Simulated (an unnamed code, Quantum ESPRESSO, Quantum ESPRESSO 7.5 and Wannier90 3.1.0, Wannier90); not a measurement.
## Ballistic channels from Wannier functions: straight Pb chain, spacing 3.13 Å

How many channels does the wire offer, and does a small Wannier basis get them right? The wire: straight Pb chain, spacing 3.13 Å.

Calculated with Quantum ESPRESSO 7.5 and Wannier90 3.1.0; plane-wave DFT, LDA, GBRV ultrasoft pseudopotentials (cross-check by the unnamed code with PAW datasets).

**1. Set-up**

The cell holds 1 atom: 1 Pb. Its edges and angles: a = 8.000 Å, b = 8.000 Å, c = 3.132 Å, α = 90.0°, β = 90.0°, γ = 90.0°. Vacuum lies along a and b. The structure's axis is c.

**2. SCF with pw.x**

Contents of scf.in:

```
&control
  prefix = 'scf'
  outdir = './out'
  pseudo_dir = './pseudo'
  calculation = 'scf'
  tprnfor = .true.
/
&system
  ibrav = 0
  nat = 1
  ntyp = 1
  ecutwfc = 34
  ecutrho = 170
  occupations = 'smearing'
  smearing = 'mv'
  degauss = 0.005
/
&electrons
  conv_thr = 1e-07
  mixing_beta = 0.4
  electron_maxstep = 120
  mixing_mode = 'local-TF'
/
ATOMIC_SPECIES
  Pb  207.2000  pb_lda_v1.uspp.F.UPF
CELL_PARAMETERS angstrom
  8.00000000000000 0.00000000000000 0.00000000000000
  0.00000000000000 8.00000000000000 0.00000000000000
  0.00000000000000 0.00000000000000 3.13200000000000
ATOMIC_POSITIONS crystal
  Pb  0.000000000000 0.000000000000 0.000000000000
K_POINTS automatic
  1 1 24 0 0 0
```

On the command line:

```sh
OMP_NUM_THREADS=1 mpirun -n 4 pw.x -nk 2 -in scf.in > scf.out
```

Output:

```text
Program PWSCF v.7.5 starts
[citation notice left out]

     Parallel version (MPI & OpenMP), running on       4 processor cores
     Number of MPI processes:                 4
     Threads/MPI process:                     1

     MPI processes distributed on     1 nodes
[...]
Current dimensions of program PWSCF are:
     Max number of different atomic species (ntypx) = 10
     Max number of k-points (npk) =  40000
     Max angular momentum in pseudopotentials (lmaxx) =  4
     Message from routine setup:
     using ibrav=0 with symmetry is DISCOURAGED, use correct ibrav instead

     K-points division:     npool     =       2
     R & G space division:  proc/nbgrp/npool/nimage =       2
     Subspace diagonalization in iterative solution of the eigenvalue problem:
     a serial algorithm will be used

     Parallelization info
     --------------------
     sticks:   dense  smooth     PW     G-vecs:    dense   smooth      PW
     Min        1546    1234    374                25334    18048    2935
     Max        1547    1235    375                25335    18049    2936
     Sum        3093    2469    749                50669    36097    5871

     Using Slab Decomposition

     bravais-lattice index     =            0
     lattice parameter (alat)  =      15.1178  a.u.
     unit-cell volume          =    1352.6902 (a.u.)^3
     number of atoms/cell      =            1
     number of atomic types    =            1
     number of electrons       =        14.00
     number of Kohn-Sham states=           11
     kinetic-energy cutoff     =      34.0000  Ry
     charge density cutoff     =     170.0000  Ry
     scf convergence threshold =      1.0E-07
     mixing beta               =       0.4000
     number of iterations used =            8  local-TF  mixing
     Exchange-correlation= SLA  PZ   NOGX NOGC
                           (   1   1   0   0   0   0   0)

     celldm(1)=  15.117809  celldm(2)=   0.000000  celldm(3)=   0.000000
     celldm(4)=   0.000000  celldm(5)=   0.000000  celldm(6)=   0.000000

     crystal axes: (cart. coord. in units of alat)
               a(1) = (   1.000000   0.000000   0.000000 )
               a(2) = (   0.000000   1.000000   0.000000 )
               a(3) = (   0.000000   0.000000   0.391500 )

     reciprocal axes: (cart. coord. in units 2 pi/alat)
               b(1) = (  1.000000  0.000000  0.000000 )
               b(2) = (  0.000000  1.000000  0.000000 )
               b(3) = (  0.000000  0.000000  2.554278 )

     PseudoPot. # 1 for Pb read from file:
     ./pseudo/pb_lda_v1.uspp.F.UPF
     Pseudo is Ultrasoft + core correction, Zval = 14.0
     Generated by new atomic code, or converted to UPF format
     Using radial grid of  899 points,  6 beta functions with:
                l(1) =   0
                l(2) =   0
                l(3) =   1
                l(4) =   1
                l(5) =   2
                l(6) =   2
     Q(r) pseudized with  6 coefficients,  rinner =    1.000   1.000   1.000
                                                       1.000   1.000

     atomic species   valence    mass     pseudopotential
     Pb               14.00   207.20000     Pb( 1.00)

     16 Sym. Ops., with inversion, found

   Cartesian axes

     site n.     atom                  positions (alat units)
         1        Pb     tau(   1) = (   0.0000000   0.0000000   0.0000000  )

     number of k points=    13  Marzari-Vanderbilt smearing, width (Ry)=  0.0050
                       cart. coord. in units 2pi/alat
        k(    1) = (   0.0000000   0.0000000   0.0000000), wk =   0.0833333
        k(    2) = (   0.0000000   0.0000000   0.1064283), wk =   0.1666667
        k(    3) = (   0.0000000   0.0000000   0.2128565), wk =   0.1666667
        k(    4) = (   0.0000000   0.0000000   0.3192848), wk =   0.1666667
        k(    5) = (   0.0000000   0.0000000   0.4257131), wk =   0.1666667
        k(    6) = (   0.0000000   0.0000000   0.5321413), wk =   0.1666667
        k(    7) = (   0.0000000   0.0000000   0.6385696), wk =   0.1666667
        k(    8) = (   0.0000000   0.0000000   0.7449979), wk =   0.1666667
        k(    9) = (   0.0000000   0.0000000   0.8514261), wk =   0.1666667
        k(   10) = (   0.0000000   0.0000000   0.9578544), wk =   0.1666667
[...]
k(   13) = (   0.0000000   0.0000000  -1.2771392), wk =   0.0833333

     Dense  grid:    50669 G-vectors     FFT dimensions: (  64,  64,  25)

     Smooth grid:    36097 G-vectors     FFT dimensions: (  60,  60,  24)

     Estimated max dynamical RAM per process >      55.19 MB

     Estimated total dynamical RAM >     208.37 MB

     Check: negative core charge=   -0.000002

     Initial potential from superposition of free atoms

     starting charge      13.9982, renormalised to      14.0000

     negative rho (up, down):  1.594E-02 0.000E+00
     Starting wfcs are    9 randomized atomic wfcs +    2 random wfcs

     total cpu time spent up to now is        1.3 secs

     per-process dynamical memory:    21.4 Mb

     Self-consistent Calculation

     iteration #  1     ecut=    34.00 Ry     beta= 0.40
     Davidson diagonalization with overlap
     ethr =  1.00E-02,  avg # of iterations =  7.6

     Threshold (ethr) on eigenvalues was too large:
     Diagonalizing with lowered threshold

     Davidson diagonalization with overlap
     ethr =  7.63E-05,  avg # of iterations =  6.4

     negative rho (up, down):  1.573E-02 0.000E+00

     total cpu time spent up to now is        2.9 secs

     total energy              =    -163.89594277 Ry
     estimated scf accuracy    <       0.01117868 Ry

     iteration #  2     ecut=    34.00 Ry     beta= 0.40
[...]
negative rho (up, down):  1.567E-02 0.000E+00

[...]
total energy              =    -163.89490862 Ry
     estimated scf accuracy    <       0.00372906 Ry

     iteration #  3     ecut=    34.00 Ry     beta= 0.40
[...]
negative rho (up, down):  1.574E-02 0.000E+00

[...]
total energy              =    -163.89517460 Ry
     estimated scf accuracy    <       0.00035479 Ry

     iteration #  4     ecut=    34.00 Ry     beta= 0.40
[...]
negative rho (up, down):  1.628E-02 0.000E+00

[...]
total energy              =    -163.89522722 Ry
     estimated scf accuracy    <       0.00008452 Ry

     iteration #  5     ecut=    34.00 Ry     beta= 0.40
[...]
negative rho (up, down):  1.655E-02 0.000E+00

[...]
total energy              =    -163.89524080 Ry
     estimated scf accuracy    <       0.00000791 Ry

     iteration #  6     ecut=    34.00 Ry     beta= 0.40
[...]
negative rho (up, down):  1.659E-02 0.000E+00

[...]
total energy              =    -163.89524267 Ry
     estimated scf accuracy    <       0.00000536 Ry

     iteration #  7     ecut=    34.00 Ry     beta= 0.40
[...]
negative rho (up, down):  1.660E-02 0.000E+00

[...]
total energy              =    -163.89524268 Ry
     estimated scf accuracy    <       0.00000076 Ry

     iteration #  8     ecut=    34.00 Ry     beta= 0.40
[...]
negative rho (up, down):  1.661E-02 0.000E+00

[...]
End of self-consistent calculation

          k = 0.0000 0.0000 0.0000 (  4551 PWs)   bands (ev):

   -19.2330 -18.9163 -18.9159 -18.7527 -18.7527 -11.2260  -2.4883  -2.4883
     0.9258   2.3346   3.5691

          k = 0.0000 0.0000 0.1064 (  4535 PWs)   bands (ev):

   -19.2221 -18.9159 -18.9155 -18.7568 -18.7568 -11.2009  -2.4585  -2.4585
     0.9510   2.3606   3.5945

          k = 0.0000 0.0000 0.2129 (  4499 PWs)   bands (ev):

   -19.1902 -18.9145 -18.9141 -18.7689 -18.7689 -11.1253  -2.3699  -2.3699
     1.0263   2.4384   3.6699

          k = 0.0000 0.0000 0.3193 (  4527 PWs)   bands (ev):

   -19.1394 -18.9124 -18.9120 -18.7880 -18.7880 -10.9988  -2.2239  -2.2239
     1.1491   2.5682   3.5630

          k = 0.0000 0.0000 0.4257 (  4515 PWs)   bands (ev):

   -19.0730 -18.9097 -18.9093 -18.8128 -18.8128 -10.8210  -2.0234  -2.0234
     1.3044   2.4618   2.7499

          k = 0.0000 0.0000 0.5321 (  4515 PWs)   bands (ev):

   -18.9957 -18.9065 -18.9061 -18.8414 -18.8414 -10.5918  -1.7725  -1.7725
     1.1476   1.7200   2.9836

[...]
the Fermi energy is    -1.9911 ev

!    total energy              =    -163.89524284 Ry
     estimated scf accuracy    <       0.00000006 Ry
     smearing contrib. (-TS)   =      -0.00014527 Ry
     internal energy E=F+TS    =    -163.89509756 Ry

     The total energy is F=E-TS. E is the sum of the following terms:
     one-electron contribution =    -145.21806026 Ry
     hartree contribution      =      76.61136170 Ry
     xc contribution           =     -62.92137125 Ry
     ewald contribution        =     -32.36702775 Ry

     convergence has been achieved in   8 iterations

     negative rho (up, down):  1.661E-02 0.000E+00

     Forces acting on atoms (cartesian axes, Ry/au):

     atom    1 type  1   force =     0.00000000    0.00000000    0.00000000

     Total force =     0.000000     Total SCF correction =     0.000000

[...]
=------------------------------------------------------------------------------=
   JOB DONE.
=------------------------------------------------------------------------------=
```

Run time: 10 s. Hardware: 4 MPI ranks of Intel Xeon at 2.70GHz, shared host; peak memory 0.33 GiB.

This step gave:

- free energy: -2229.9084 eV
- Fermi energy: -1.991 eV

The program's own clock; routines nest. Time by routine:

```tsv
routine	wall time (s)	calls
PWSCF	9.12	1
electrons	7.64	1
c_bands	3.63	9
cegterg	3.32	63
h_psi	2.86	304
fftw	2.75	4335
vloc_psi	2.66	304
mix_rho	1.73	9
sum_band	1.53	9
ffts	1.17	793
init_run	1.16	1
newd	0.74	9
potinit	0.46	1
interpolate	0.46	9
```

The run needed 8 iterations to bring the estimated error under 1e-07 Ry.

**3. Full uniform mesh without symmetry, with diagonalization = david**

A first try, with the settings that serve most slabs.

Contents of nscf.try.in:

```
&control
  prefix = 'nscf'
  outdir = './out'
  pseudo_dir = './pseudo'
  calculation = 'nscf'
/
&system
  ibrav = 0
  nat = 1
  ntyp = 1
  ecutwfc = 34
  ecutrho = 170
  occupations = 'smearing'
  smearing = 'mv'
  degauss = 0.005
  nosym = .true.
  noinv = .true.
  nbnd = 17
/
&electrons
  conv_thr = 1e-09
  mixing_beta = 0.4
  electron_maxstep = 120
  mixing_mode = 'local-TF'
  diago_full_acc = .true.
/
ATOMIC_SPECIES
  Pb  207.2000  pb_lda_v1.uspp.F.UPF
CELL_PARAMETERS angstrom
  8.00000000000000 0.00000000000000 0.00000000000000
  0.00000000000000 8.00000000000000 0.00000000000000
  0.00000000000000 0.00000000000000 3.13200000000000
ATOMIC_POSITIONS crystal
  Pb  0.000000000000 0.000000000000 0.000000000000
K_POINTS crystal
12
  0.0000000000 0.0000000000 0.0000000000 0.0833333333
  0.0000000000 0.0000000000 0.0833333333 0.0833333333
  0.0000000000 0.0000000000 0.1666666667 0.0833333333
  0.0000000000 0.0000000000 0.2500000000 0.0833333333
  0.0000000000 0.0000000000 0.3333333333 0.0833333333
  0.0000000000 0.0000000000 0.4166666667 0.0833333333
  0.0000000000 0.0000000000 0.5000000000 0.0833333333
  0.0000000000 0.0000000000 0.5833333333 0.0833333333
  0.0000000000 0.0000000000 0.6666666667 0.0833333333
  0.0000000000 0.0000000000 0.7500000000 0.0833333333
  0.0000000000 0.0000000000 0.8333333333 0.0833333333
  0.0000000000 0.0000000000 0.9166666667 0.0833333333
```

On the command line:

```sh
cp -r out/scf.save out/nscf.save
cp out/scf.xml out/nscf.xml
OMP_NUM_THREADS=1 mpirun -n 4 pw.x -nk 1 -in nscf.try.in > nscf.try.out
```

Output:

```text
[banner, memory and clock lines left out]
Program PWSCF v.7.5 starts

          URL

     Atomic positions and unit cell read from directory:
     ./out/nscf.save/

     bravais-lattice index     =            0
     lattice parameter (alat)  =      15.1178  a.u.
     unit-cell volume          =    1352.6902 (a.u.)^3
     number of atoms/cell      =            1
     number of atomic types    =            1
     number of electrons       =        14.00
     number of Kohn-Sham states=           17
     kinetic-energy cutoff     =      34.0000  Ry
     charge density cutoff     =     170.0000  Ry
     Exchange-correlation= SLA  PZ   NOGX NOGC
                           (   1   1   0   0   0   0   0)

     celldm(1)=  15.117809  celldm(2)=   0.000000  celldm(3)=   0.000000
     celldm(4)=   0.000000  celldm(5)=   0.000000  celldm(6)=   0.000000

     crystal axes: (cart. coord. in units of alat)
               a(1) = (   1.000000   0.000000   0.000000 )
               a(2) = (   0.000000   1.000000   0.000000 )
               a(3) = (   0.000000   0.000000   0.391500 )

     reciprocal axes: (cart. coord. in units 2 pi/alat)
               b(1) = (  1.000000  0.000000  0.000000 )
               b(2) = (  0.000000  1.000000  0.000000 )
               b(3) = (  0.000000  0.000000  2.554278 )

     PseudoPot. # 1 for Pb read from file:
     ./pseudo/pb_lda_v1.uspp.F.UPF
     Pseudo is Ultrasoft + core correction, Zval = 14.0
     Generated by new atomic code, or converted to UPF format
     Using radial grid of  899 points,  6 beta functions with:
                l(1) =   0
                l(2) =   0
                l(3) =   1
                l(4) =   1
                l(5) =   2
                l(6) =   2
     Q(r) pseudized with  6 coefficients,  rinner =    1.000   1.000   1.000
                                                       1.000   1.000

     atomic species   valence    mass     pseudopotential
     Pb               14.00   207.20000     Pb( 1.00)

     No symmetry found

   Cartesian axes

     site n.     atom                  positions (alat units)
         1        Pb     tau(   1) = (   0.0000000   0.0000000   0.0000000  )

     number of k points=    12  Marzari-Vanderbilt smearing, width (Ry)=  0.0050
                       cart. coord. in units 2pi/alat
        k(    1) = (   0.0000000   0.0000000   0.0000000), wk =   0.1666667
        k(    2) = (   0.0000000   0.0000000   0.2128565), wk =   0.1666667
        k(    3) = (   0.0000000   0.0000000   0.4257131), wk =   0.1666667
        k(    4) = (   0.0000000   0.0000000   0.6385696), wk =   0.1666667
        k(    5) = (   0.0000000   0.0000000   0.8514261), wk =   0.1666667
        k(    6) = (   0.0000000   0.0000000   1.0642827), wk =   0.1666667
        k(    7) = (   0.0000000   0.0000000   1.2771392), wk =   0.1666667
        k(    8) = (   0.0000000   0.0000000   1.4899957), wk =   0.1666667
        k(    9) = (   0.0000000   0.0000000   1.7028523), wk =   0.1666667
        k(   10) = (   0.0000000   0.0000000   1.9157088), wk =   0.1666667
        k(   11) = (   0.0000000   0.0000000   2.1285653), wk =   0.1666667
        k(   12) = (   0.0000000   0.0000000   2.3414219), wk =   0.1666667

     Dense  grid:    50669 G-vectors     FFT dimensions: (  64,  64,  25)

     Smooth grid:    36097 G-vectors     FFT dimensions: (  60,  60,  24)

     Check: negative core charge=   -0.000002

     The potential is recalculated from file :
     ./out/nscf.save/charge-density

     negative rho (up, down):  1.661E-02 0.000E+00
     Starting wfcs are    9 randomized atomic wfcs +    8 random wfcs

     Band Structure Calculation
     Davidson diagonalization with overlap

 %%%%%%%%%%%%%%%%%%%%%%%%%%%%%%%%%%%%%%%%%%%%%%%%%%%%%%%%%%%%%%%%%%%%%%%%%%%%%%
     Error in routine c_bands (1):
     too many bands are not converged
 %%%%%%%%%%%%%%%%%%%%%%%%%%%%%%%%%%%%%%%%%%%%%%%%%%%%%%%%%%%%%%%%%%%%%%%%%%%%%%

     stopping ...
[the rest left out]
```

The job ended after 10 s (4 MPI ranks; peak memory 0.22 GiB).

This try failed: “c_bands (1): too many bands are not converged”.

The message: “c_bands (1): too many bands are not converged”. The eigensolver gave up on the fixed potential; another solver (cg) or fewer empty bands usually gets past it.

**4. Full uniform mesh without symmetry**

The cure tried: the slower conjugate-gradient solver, band by band.

Wannier90 needs the states on a whole uniform mesh, listed point by point, without symmetry.

nscf.in, as its differences from the input of step 3:

```diff
@@ -25,2 +25,3 @@
   diago_full_acc = .true.
+  diagonalization = 'cg'
 /
```

On the command line:

```sh
cp -r out/scf.save out/nscf.save
cp out/scf.xml out/nscf.xml
OMP_NUM_THREADS=1 mpirun -n 4 pw.x -nk 1 -in nscf.in > nscf.out
```

Output:

```text
[banner, memory and clock lines left out]
Program PWSCF v.7.5 starts
[citation notice left out]

[...]
bravais-lattice index     =            0
     lattice parameter (alat)  =      15.1178  a.u.
     unit-cell volume          =    1352.6902 (a.u.)^3
     number of atoms/cell      =            1
     number of atomic types    =            1
     number of electrons       =        14.00
     number of Kohn-Sham states=           17
     kinetic-energy cutoff     =      34.0000  Ry
     charge density cutoff     =     170.0000  Ry
     Exchange-correlation= SLA  PZ   NOGX NOGC
                           (   1   1   0   0   0   0   0)

[...]
PseudoPot. # 1 for Pb read from file:
     ./pseudo/pb_lda_v1.uspp.F.UPF
     Pseudo is Ultrasoft + core correction, Zval = 14.0
     Generated by new atomic code, or converted to UPF format
     Using radial grid of  899 points,  6 beta functions with:
                l(1) =   0
                l(2) =   0
                l(3) =   1
                l(4) =   1
                l(5) =   2
                l(6) =   2
     Q(r) pseudized with  6 coefficients,  rinner =    1.000   1.000   1.000
                                                       1.000   1.000

     atomic species   valence    mass     pseudopotential
     Pb               14.00   207.20000     Pb( 1.00)

     No symmetry found

[...]
number of k points=    12  Marzari-Vanderbilt smearing, width (Ry)=  0.0050
[...]
Dense  grid:    50669 G-vectors     FFT dimensions: (  64,  64,  25)

     Smooth grid:    36097 G-vectors     FFT dimensions: (  60,  60,  24)

     Check: negative core charge=   -0.000002

     The potential is recalculated from file :
     ./out/nscf.save/charge-density

     negative rho (up, down):  1.661E-02 0.000E+00
     Starting wfcs are    9 randomized atomic wfcs +    8 random wfcs

     Band Structure Calculation
     CG style diagonalization

     ethr =  7.14E-12,  avg # of iterations = 42.9

     End of band structure calculation

          k = 0.0000 0.0000 0.0000 (  4551 PWs)   bands (ev):

   -19.2288 -18.9126 -18.9122 -18.7486 -18.7486 -11.2237  -2.4870  -2.4870
     0.9261   2.3347   3.5695   3.9757   3.9757   4.3569   5.0530   5.9387
     6.7028

          k = 0.0000 0.0000 0.2129 (  4499 PWs)   bands (ev):

   -19.1860 -18.9108 -18.9104 -18.7647 -18.7647 -11.1230  -2.3686  -2.3686
     1.0266   2.4386   3.6703   4.0819   4.0819   4.3996   4.7257   5.0683
     6.8052

[...]
the Fermi energy is    -1.9898 ev
     (compare with:    -1.9911 eV, computed in scf)

[...]
```

Elapsed: 11 s, on 4 MPI ranks; peak memory 0.21 GiB; 42 s of CPU time.

Read from the output:

- Fermi energy: -1.990 eV

The program's own clock; routines nest. Time by routine:

```tsv
routine	wall time (s)	calls
PWSCF	10.07	1
electrons	8.95	1
c_bands	8.95	1
ccgdiagg	8.27	48
h_psi	7.06	7944
hs_1psi	6.65	7896
vloc_psi	6.11	7944
fftw	5.6	17424
init_run	0.86	1
calbec	0.82	15840
wfcrot	0.66	48
h_psi:calbec	0.59	7944
potinit	0.44	1
interpolate	0.42	1
```

[end of part 1 of 5]

[Logs are printed without paths, hosts, clocks, repeated set-up lines and the standing remarks that a program may print on its own settings, such as how far it seeks lower states.]

[Hosts, paths, dates, database ids (printed as entryN), source tags and the programs' standing remarks are cut or masked in the printed files.]

[Maps of the electrostatic potential energy from the unnamed code leave out the sawtooth potential of an applied field or a dipole correction, so their vacuum need not be flat; planar profiles and work functions include it.]
